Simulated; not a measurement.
# Changed inputs in constrained RPA: IrO2 (1T sheet)

Wanted: the sensitivity and cost of U and J for IrO2 (1T sheet).

Program: an electronic-structure code. Level of theory: constrained RPA on PBE, plane waves, PAW. Results are calculated unless marked as measured.

## 1. Starting point

The cell holds 3 atoms: 1 Ir and 2 O. Cell: a = 3.148 Å, b = 3.148 Å, c = 28.793 Å, α = 90.0°, β = 90.0°, γ = 120.0°. Vacuum lies along c.

The structure was relaxed with PBE. The structure was generated from a model, not taken from a measurement. The runs that relaxed it are not among those shown. The program's search for lower electronic states was switched off, so nothing shows that the state found is the lowest. Spin-orbit coupling is left out unless a step names it. The default PAW set here is soft_2. Its files were made with PBE. The Coulomb interaction is cut off across the vacuum.

## 2. Base: Ir t2g, bands v3 to v1, 6×6×1 mesh, medium accuracy

Constrained RPA screens the interaction with every transition except those inside the target bands, which a later many-body model would treat itself.

The input, input.yaml:

```yaml
crystal:
  lattice:
    - [0.0, 2.2259212, 2.2259212]
    - [2.2259212, -2.2259212, 0.0]
    - [16.6235821, 16.6235821, -16.6235821]
  atoms:
    - { symbol: Ir, position: [0.0, 0.0, 0.3211981356] }
    - { symbol: O, position: [0.3333333333, 0.6666666667, 0.3521347237] }
    - { symbol: O, position: [0.6666666667, 0.3333333333, 0.2902615474] }
  periodic: [true, true, false]
kpoints:
  mp_grid: { grid: [9, 9, 1] }
hamiltonian:
  xc: pbe
scf:
  occupations: { method: gaussian, width: 0.08 }
  n_extra_bands: 19
  max_iter: 150
  lower_state_search: "off"
output:
  crpa:
    kmesh: [6, 6, 1]
    target_bands: [v3, v1]
    projections: [{ species: Ir, l: d, shell: 5, orbitals: [dxz, dyz, dxy] }]
  local_orbitals:
    kmesh: [12, 12, 1]
    orbitals: [{ species: Ir, l: d, shell: 5, orbitals: [dxz, dyz, dxy] }]
    window: { bands: [v3, v1] }
    seedname: lo
```

The run is started by

```sh
$ dft run input.yaml --threads 8 --pin off --max-ram 14745MiB --backend cpu --events-out ev --progress --plain --runs-dir out
```

Numbers of over 12 decimals in the logs are rounded to 6 here.

The log of the run:

```text
scf.n_extra_bands = 19 over 15 filled bands (N_el = 29.0): the run solves 34 bands
Engine: dft, aarch64-unknown-linux-gnu
Pseudopotentials: kind: paw
Pseudopotential: Ir, paw, valence charge 17, recommended cutoff 420 eV (normal), Ir.paw
Pseudopotential: O, paw, valence charge 6, recommended cutoff 420 eV (normal), O.paw
Functional definition: PBE
  parameter kappa = 0.804
  parameter beta = 0.066725
  exchange = pbe_x(kappa = kappa, mu = beta*pi^2/3)
  correlation = pbe_c(beta = beta)
Crystal: 3 atoms, lattice volume = 247.096 Å³
Basis set: ecut = 420 eV, 4789 PW (Γ)
Bands: 34, of which v1, the nominal top of the filled ones, is band 15 counted from 1 (14 counted from 0)
Symmetry: 12 space group operations
Space group: P-3m1 (ITA 164), of the structure as read, at distance tolerance 6.3e-5 Å
k-points: 12 of 81
Non-local potential: Ir, projectors of the file, l = 0: 3, l = 1: 2, l = 2: 2, l = 3: 1
Non-local potential: O, projectors of the file, l = 0: 2, l = 1: 2, l = 2: 1
PAW form: soft (Blöchl's): semilocal exchange-correlation on the pseudo side does not see the compensation charge
PAW one-centre angular grid: Ir, 590 points (default); XC on 64 Gauss nodes
PAW one-centre angular grid: O, 110 points (default); XC on 64 Gauss nodes
Initial density: superposition of atomic densities (neutral atoms: chi_scale 0, normalization atom), corrected by the library's trained network
Initial wavefunctions: pseudopotential atomic-orbital guess
Functional: x = pbe(κ = 0.804, μ = 0.219515), c = pbe(β = 0.066725)
SCF iter   1: F=—  HF=-13066.903236 eV  |F-HF|=—  |Δ(HF+E_count)|=         —  Δρ=2.59e-3  dr2=1.06e-2  ethr=1.77e-3  ⟨swp⟩=10.0  Hψ=2827  notcnv=0  defer=103
preconditioner: auto → LDOS  [insulator: Δε(μ)=0.154 eV  Ē_g=17.176 eV  σ=0.080 eV  W_gap=0.67  n_scr=16 (ndim 8)  ℏωp=10.8 eV  f_vac=0.837  D(μ)=2.36/eV (n_scr^D=12)  ε∞_Penn≈1.4  β→1.0]
SCF iter   2: F=—  HF=-13066.904776 eV  |F-HF|=—  |Δ(HF+E_count)|=   1.54e-3  Δρ=9.97e-4  dr2=1.43e-3  ethr=3.65e-5  ⟨swp⟩=3.7  Hψ=912  notcnv=0  defer=169
SCF iter   3: F=—  HF=-13066.904828 eV  |F-HF|=—  |Δ(HF+E_count)|=   5.14e-5  Δρ=2.79e-4  dr2=1.35e-4  ethr=4.94e-6  ⟨swp⟩=4.0  Hψ=615  notcnv=0  defer=169
SCF iter   4: F=—  HF=-13066.904846 eV  |F-HF|=—  |Δ(HF+E_count)|=   1.87e-5  Δρ=8.64e-5  dr2=1.60e-5  ethr=4.67e-7  ⟨swp⟩=3.1  Hψ=491  notcnv=0  defer=169
SCF iter   5: F=—  HF=-13066.904853 eV  |F-HF|=—  |Δ(HF+E_count)|=   6.48e-6  Δρ=3.55e-5  dr2=2.73e-6  ethr=5.51e-8  ⟨swp⟩=2.6  Hψ=514  notcnv=0  defer=169
SCF iter   6: F=—  HF=-13066.904865 eV  |F-HF|=—  |Δ(HF+E_count)|=   1.21e-5  Δρ=1.32e-5  dr2=4.36e-7  ethr=9.41e-9  ⟨swp⟩=2.5  Hψ=407  notcnv=0  defer=169
SCF iter   7: F=-13066.904867 eV  HF=-13066.904867 eV  |F-HF|=2.09e-8  |Δ(HF+E_count)|=   2.03e-6  Δρ=1.44e-6  dr2=6.17e-9  ethr=3.45e-10  ⟨swp⟩=25.5  Hψ=4373  notcnv=0
SCF 1 converged in 7 iterations: F = -13066.904867 eV  dr2 = 6.17e-9
[...]
NSCF: frozen V_eff on 22 k-points
NSCF: frozen V_eff on 7 k-points
[...]
cRPA screening: q 1/36
cRPA screening: q 2/36
cRPA screening: q 8/36 (q-point 3)
cRPA screening: q 14/36 (q-point 4)
cRPA screening: q 17/36 (q-point 8)
cRPA screening: q 23/36 (q-point 9)
cRPA screening: q 35/36 (q-point 15)
SCF converged after 7 iterations
Free energy (F): -13066.904867 eV
Harris-Foulkes:  -13066.904867 eV  (|F-HF|=2.09e-8)
Internal energy: -13066.896791 eV  (E = F + TS)
E sigma→0 (E₀):  -13066.900829 eV
Entropy (-TS):   -0.008076 eV (-2.692 meV/atom)
Fermi energy:    -6.344020 eV
--- Per-component energies (eV) ---
  E_band       = -810.234005
  E_kinetic    = 968.460063
  E_local      = -58420.858608  (includes V_loc(G=0)·N_el)
  E_nonlocal   = 169.649486
  E_hartree    = 28629.148703
  E_xc         = -412.113419
  E_vxc        = -483.796075  (∫ρ·V_xc dr)
  E_paw        = -9538.641379  (= ΣΔE_a)
  E_vpaw       = -301.983856  (= ΣTr[D̂ρ^β])
  E_aug_tail   = 0.004938  (compensation charges beyond the density's cutoff)
  E_ewald      = 25537.453425
  E_smearing   = -0.008076  (= −TS)
  E_closure    = -0.000000  (closes the sum)
  Σ components = -13066.904867   (vs F -13066.904867, Δ=0.00e0)
--- Band table (eV; the first three rows and the last of 12) ---
  k-point 0: bands = [... 11 lower, -9.2555, -8.2559, -8.2559, -5.8332, -1.9348, -1.9348, -1.6634, -0.5281, ... 15 higher]
  k-point 1: bands = [... 11 lower, -9.2198, -7.7412, -7.7304, -5.7905, -2.4858, -2.0819, -1.2677, -0.2213, ... 15 higher]
  k-point 2: bands = [... 11 lower, -9.0508, -7.2448, -7.1538, -5.9827, -3.3730, -2.3601, -0.2200, 0.4800, ... 15 higher]
  k-point 11: bands = [... 11 lower, -9.8849, -8.0447, -6.3800, -6.3800, -3.4149, -3.4149, 4.0611, 4.1737, ... 15 higher]
  the weakly bound empty levels are not read free of the cell's end (no_gap_told)
--- cRPA (band scheme, projected local orbitals): target bands 13..15 (1-based), 3 Wannier function(s), 6×6×1 mesh, 30 bands' worth read of 35 solved, ecut_chi 136.0 eV, v(q+G=0) probe_charge, pair densities all_electron ---
  χ-basis size per q: N_G = 817..927
  window electrons = 5.0000, filled by tetrahedron_uncorrected; constrained ε̄⁻¹(q = 0, 0) head = 0.691279; min gauge Gram eig = 0.4619
  Kanamori averages over each shell's own Wannier functions (sites counted from 0, functions from 1):
    Site 0, 5D, 3 of 5 d orbitals (Wannier functions 1, 2, 3; wannier90's mr 2, 3, 5):
      screened: U = 3.7655 eV, U' = 3.1180 eV, J = 0.2852 eV
      screened, to within: U = 1.3e-2 eV, U' = 1.3e-2 eV, J = 7.3e-4 eV
      bare: V = 11.5994 eV, V' = 10.6375 eV, J = 0.4163 eV
  Hermiticity witness max|P − P†| over intra, direct and exchange elements: 1.78e-15 eV (screened), 2.93e-17 eV (bare)
  Reality witness max|Im| over intra, direct and exchange elements: 3.97e-17 eV (screened), 7.28e-17 eV (bare)
```

Run time: 34 s. Hardware: 8 threads of Arm Neoverse V1, shared host; peak memory 2.1 GiB.

The column dr2 measures how far the density is from self-consistency, as an energy; F and HF (Harris–Foulkes) agree once it is small.

Numbers from this step:

```yaml
u: 3.765 eV
u_prime_inter_orbital: 3.118 eV
j: 0.2852 eV
bare_v: 11.60 eV
bare_j: 0.4163 eV
stated_bound_on_u: 0.01260 eV
u_over_bare_v: 0.3246
electrons_in_the_window: 5.000
head_of_the_constrained_inverse_dielectric_matrix: 0.6913
least_eigenvalue_of_the_projection_s_overlap: 0.4619
target_functions: 3
bands_in_the_sums: 30
r_m_s_miss_of_the_model_bands: 0.002882 eV
width_of_the_target_bands: 2.465 eV
weight_of_the_projected_orbitals_in_the_window: 0.7529
```

On the Ir t2g shell, screening brings the on-site interaction from 11.6 eV down to U = 3.77 eV.

## 3. Changed: 9×9×1 mesh

Changes to input.yaml since step 2:

```diff
@@ -21,9 +21,4 @@
   crpa:
-    kmesh: [6, 6, 1]
+    kmesh: [9, 9, 1]
     target_bands: [v3, v1]
     projections: [{ species: Ir, l: d, shell: 5, orbitals: [dxz, dyz, dxy] }]
-  local_orbitals:
-    kmesh: [12, 12, 1]
-    orbitals: [{ species: Ir, l: d, shell: 5, orbitals: [dxz, dyz, dxy] }]
-    window: { bands: [v3, v1] }
-    seedname: lo
```

The log of the run:

```text
[...]
Crystal: 3 atoms, lattice volume = 247.096 Å³
Basis set: ecut = 420 eV, 4789 PW (Γ)
Bands: 34, of which v1, the nominal top of the filled ones, is band 15 counted from 1 (14 counted from 0)
Symmetry: 12 space group operations
[...]
k-points: 12 of 81
[...]
SCF iter   1: F=—  HF=-13066.903236 eV  |F-HF|=—  |Δ(HF+E_count)|=         —  Δρ=2.59e-3  dr2=1.06e-2  ethr=1.77e-3  ⟨swp⟩=10.0  Hψ=2827  notcnv=0  defer=103
[...]
SCF iter   7: F=-13066.904867 eV  HF=-13066.904867 eV  |F-HF|=2.09e-8  |Δ(HF+E_count)|=   2.03e-6  Δρ=1.44e-6  dr2=6.17e-9  ethr=3.45e-10  ⟨swp⟩=25.5  Hψ=4373  notcnv=0
SCF 1 converged in 7 iterations: F = -13066.904867 eV  dr2 = 6.17e-9
[...]
NSCF: frozen V_eff on 12 k-points
[...]
cRPA screening: q 1/81
cRPA screening: q 2/81
cRPA screening: q 8/81 (q-point 3)
cRPA screening: q 14/81 (q-point 4)
cRPA screening: q 20/81 (q-point 5)
[...]
Internal energy: -13066.896791 eV  (E = F + TS)
E sigma→0 (E₀):  -13066.900829 eV
Entropy (-TS):   -0.008076 eV (-2.692 meV/atom)
Fermi energy:    -6.344020 eV
[...]
--- Band table (eV; the first three rows and the last of 12) ---
  k-point 0: bands = [... 11 lower, -9.2555, -8.2559, -8.2559, -5.8332, -1.9348, -1.9348, -1.6634, -0.5281, ... 15 higher]
  k-point 1: bands = [... 11 lower, -9.2198, -7.7412, -7.7304, -5.7905, -2.4858, -2.0819, -1.2677, -0.2213, ... 15 higher]
  k-point 2: bands = [... 11 lower, -9.0508, -7.2448, -7.1538, -5.9827, -3.3730, -2.3601, -0.2200, 0.4800, ... 15 higher]
  k-point 11: bands = [... 11 lower, -9.8849, -8.0447, -6.3800, -6.3800, -3.4149, -3.4149, 4.0611, 4.1737, ... 15 higher]
  the weakly bound empty levels are not read free of the cell's end (no_gap_told)
[...]
χ-basis size per q: N_G = 817..927
[...]
Site 0, 5D, 3 of 5 d orbitals (Wannier functions 1, 2, 3; wannier90's mr 2, 3, 5):
      screened: U = 3.7788 eV, U' = 3.1328 eV, J = 0.2845 eV
      screened, to within: U = 1.4e-2 eV, U' = 1.4e-2 eV, J = 7.0e-4 eV
      bare: V = 11.5542 eV, V' = 10.5945 eV, J = 0.4151 eV
[...]
[key lines of the parts left out:]
SCF converged after 7 iterations
Free energy (F): -13066.904867 eV
```

Run time: 86 s. Hardware: 8 threads; peak memory 2.2 GiB.

This step gave:

```yaml
u: 3.779 eV
u_prime_inter_orbital: 3.133 eV
j: 0.2845 eV
bare_v: 11.55 eV
bare_j: 0.4151 eV
stated_bound_on_u: 0.01336 eV
u_over_bare_v: 0.3271
electrons_in_the_window: 5.000
head_of_the_constrained_inverse_dielectric_matrix: 0.7101
least_eigenvalue_of_the_projection_s_overlap: 0.4617
target_functions: 3
bands_in_the_sums: 30
width_of_the_target_bands: 2.465 eV
weight_of_the_projected_orbitals_in_the_window: 0.7529
```

On the Ir t2g shell, screening brings the on-site interaction from 11.6 eV down to U = 3.78 eV.

## 4. Changed: 3×3×1 mesh

Changes to input.yaml since step 3:

```diff
@@ -21,3 +21,3 @@
   crpa:
-    kmesh: [9, 9, 1]
+    kmesh: [3, 3, 1]
     target_bands: [v3, v1]
```

The log of the run:

```text
[...]
Crystal: 3 atoms, lattice volume = 247.096 Å³
Basis set: ecut = 420 eV, 4789 PW (Γ)
Bands: 34, of which v1, the nominal top of the filled ones, is band 15 counted from 1 (14 counted from 0)
Symmetry: 12 space group operations
[...]
k-points: 12 of 81
[...]
the weakly bound empty levels are not read free of the cell's end (no_gap_told)
[...]
χ-basis size per q: N_G = 817..927
[...]
Site 0, 5D, 3 of 5 d orbitals (Wannier functions 1, 2, 3; wannier90's mr 2, 3, 5):
      screened: U = 3.6496 eV, U' = 3.0056 eV, J = 0.2818 eV
      screened, to within: U = 1.1e-2 eV, U' = 1.1e-2 eV, J = 7.9e-4 eV
      bare: V = 11.7453 eV, V' = 10.7866 eV, J = 0.4174 eV
[...]
[key lines of the parts left out:]
SCF converged after 7 iterations
Free energy (F): -13066.904867 eV
Fermi energy:    -6.344020 eV
```

The job ended after 11 s (8 threads; peak memory 2 GiB; 73 s of CPU time).

This step gave:

```
U                                                 : 3.650 eV
U prime (inter-orbital)                           : 3.006 eV
J                                                 : 0.2818 eV
bare V                                            : 11.75 eV
bare J                                            : 0.4174 eV
stated bound on U                                 : 0.01039 eV
U over bare V                                     : 0.3107
electrons in the window                           : 5.000
head of the constrained inverse dielectric matrix : 0.6540
least eigenvalue of the projection's overlap      : 0.4662
target functions                                  : 3
bands in the sums                                 : 30
width of the target bands                         : 2.465 eV
weight of the projected orbitals in the window    : 0.7529
```

On the Ir t2g shell, screening brings the on-site interaction from 11.7 eV down to U = 3.65 eV.

## 5. Changed: accuracy high

Changes to input.yaml since step 4:

```diff
@@ -21,4 +21,5 @@
   crpa:
-    kmesh: [3, 3, 1]
+    kmesh: [6, 6, 1]
     target_bands: [v3, v1]
     projections: [{ species: Ir, l: d, shell: 5, orbitals: [dxz, dyz, dxy] }]
+    accuracy: high
```

The log of the run:

```text
[...]
Crystal: 3 atoms, lattice volume = 247.096 Å³
Basis set: ecut = 420 eV, 4789 PW (Γ)
Bands: 34, of which v1, the nominal top of the filled ones, is band 15 counted from 1 (14 counted from 0)
Symmetry: 12 space group operations
[...]
k-points: 12 of 81
[...]
the weakly bound empty levels are not read free of the cell's end (no_gap_told)
[...]
χ-basis size per q: N_G = 817..927
[...]
Site 0, 5D, 3 of 5 d orbitals (Wannier functions 1, 2, 3; wannier90's mr 2, 3, 5):
      screened: U = 3.7683 eV, U' = 3.1205 eV, J = 0.2853 eV
      screened, to within: U = 9.2e-4 eV, U' = 9.2e-4 eV, J = 4.9e-5 eV
      bare: V = 11.5994 eV, V' = 10.6375 eV, J = 0.4163 eV
[...]
[key lines of the parts left out:]
SCF converged after 7 iterations
Free energy (F): -13066.904867 eV
Fermi energy:    -6.344020 eV
```

Wall time 50 s (8 threads); peak memory 2.2 GiB.

This step gave:

```
U                                                 : 3.768 eV
U prime (inter-orbital)                           : 3.121 eV
J                                                 : 0.2853 eV
bare V                                            : 11.60 eV
bare J                                            : 0.4163 eV
stated bound on U                                 : 9.16e-4 eV
U over bare V                                     : 0.3249
electrons in the window                           : 5.000
head of the constrained inverse dielectric matrix : 0.6913
least eigenvalue of the projection's overlap      : 0.4619
target functions                                  : 3
bands in the sums                                 : 30
width of the target bands                         : 2.465 eV
weight of the projected orbitals in the window    : 0.7529
```

On the Ir t2g shell, screening brings the on-site interaction from 11.6 eV down to U = 3.77 eV.

## 6. Changed: accuracy low

Changes to input.yaml since step 5:

```diff
@@ -24,2 +24,2 @@
     projections: [{ species: Ir, l: d, shell: 5, orbitals: [dxz, dyz, dxy] }]
-    accuracy: high
+    accuracy: low
```

The log of the run:

```text
[...]
Crystal: 3 atoms, lattice volume = 247.096 Å³
Basis set: ecut = 420 eV, 4789 PW (Γ)
Bands: 34, of which v1, the nominal top of the filled ones, is band 15 counted from 1 (14 counted from 0)
Symmetry: 12 space group operations
[...]
k-points: 12 of 81
[...]
the weakly bound empty levels are not read free of the cell's end (no_gap_told)
[...]
χ-basis size per q: N_G = 817..927
[...]
Site 0, 5D, 3 of 5 d orbitals (Wannier functions 1, 2, 3; wannier90's mr 2, 3, 5):
      screened: U = 3.7236 eV, U' = 3.0813 eV, J = 0.2830 eV
      screened, to within: U = 1.5e-1 eV, U' = 1.5e-1 eV, J = 7.4e-3 eV
      bare: V = 11.5994 eV, V' = 10.6375 eV, J = 0.4163 eV
[...]
[key lines of the parts left out:]
SCF converged after 7 iterations
Free energy (F): -13066.904867 eV
Fermi energy:    -6.344020 eV
```

It took 22 s on 8 threads; peak memory 2 GiB.

This step gave:

- U: 3.724 eV
- U prime (inter-orbital): 3.081 eV
- J: 0.2830 eV
- bare V: 11.60 eV
- bare J: 0.4163 eV
- stated bound on U: 0.1408 eV
- U over bare V: 0.3210
- electrons in the window: 5.000
- head of the constrained inverse dielectric matrix: 0.6913
- least eigenvalue of the projection's overlap: 0.4619
- target functions: 3
- bands in the sums: 30
- width of the target bands: 2.465 eV
- weight of the projected orbitals in the window: 0.7529

On the Ir t2g shell, screening brings the on-site interaction from 11.6 eV down to U = 3.72 eV.

## 7. Changed: spin-orbit coupling, which the program doesn't serve

This step: constrained RPA on PBE with spin-orbit coupling, plane waves, PAW.

Changes to input.yaml since step 6:

```diff
@@ -19,2 +19,5 @@
   lower_state_search: "off"
+magnetization:
+  noncollinear: true
+  spin_orbit: true
 output:
@@ -24,2 +27 @@
     projections: [{ species: Ir, l: d, shell: 5, orbitals: [dxz, dyz, dxy] }]
-    accuracy: low
```

The log of the run:

```text
Error: output.crpa with magnetization.noncollinear: true — the cRPA pipeline runs scalar-band solve channels only (unpolarised or collinear) — spinor oscillator elements are not implemented; use a collinear or unpolarised deck, or drop the output.crpa: request
```

The job ended after 0.03 s (8 threads; peak memory 0.034 GiB).

The program refused the input before any cycle.

The program's message: “Error: output.crpa with magnetization.noncollinear: true — the cRPA pipeline runs scalar-band solve channels only (unpolarised or collinear) — spinor oscillator elements are not implemented; use a col …”

The fault put into this input: spin-orbit coupling, which the program doesn't serve.

(Continued in part 2 of 2.)

[Paths, hosts, dates, memory and timing lines, banners, echoed tables and standing remarks are left out of the program output.]

[Logs are printed without paths, hosts, clocks, repeated set-up lines and the standing remarks that a program may print on its own settings, such as how far it seeks lower states.]

[Runs of the session that timed out or met a known fault of the program may be left out.]

[Hosts, paths, dates, database ids (printed as entryN), source tags and the programs' standing remarks are cut or masked in the printed files.]
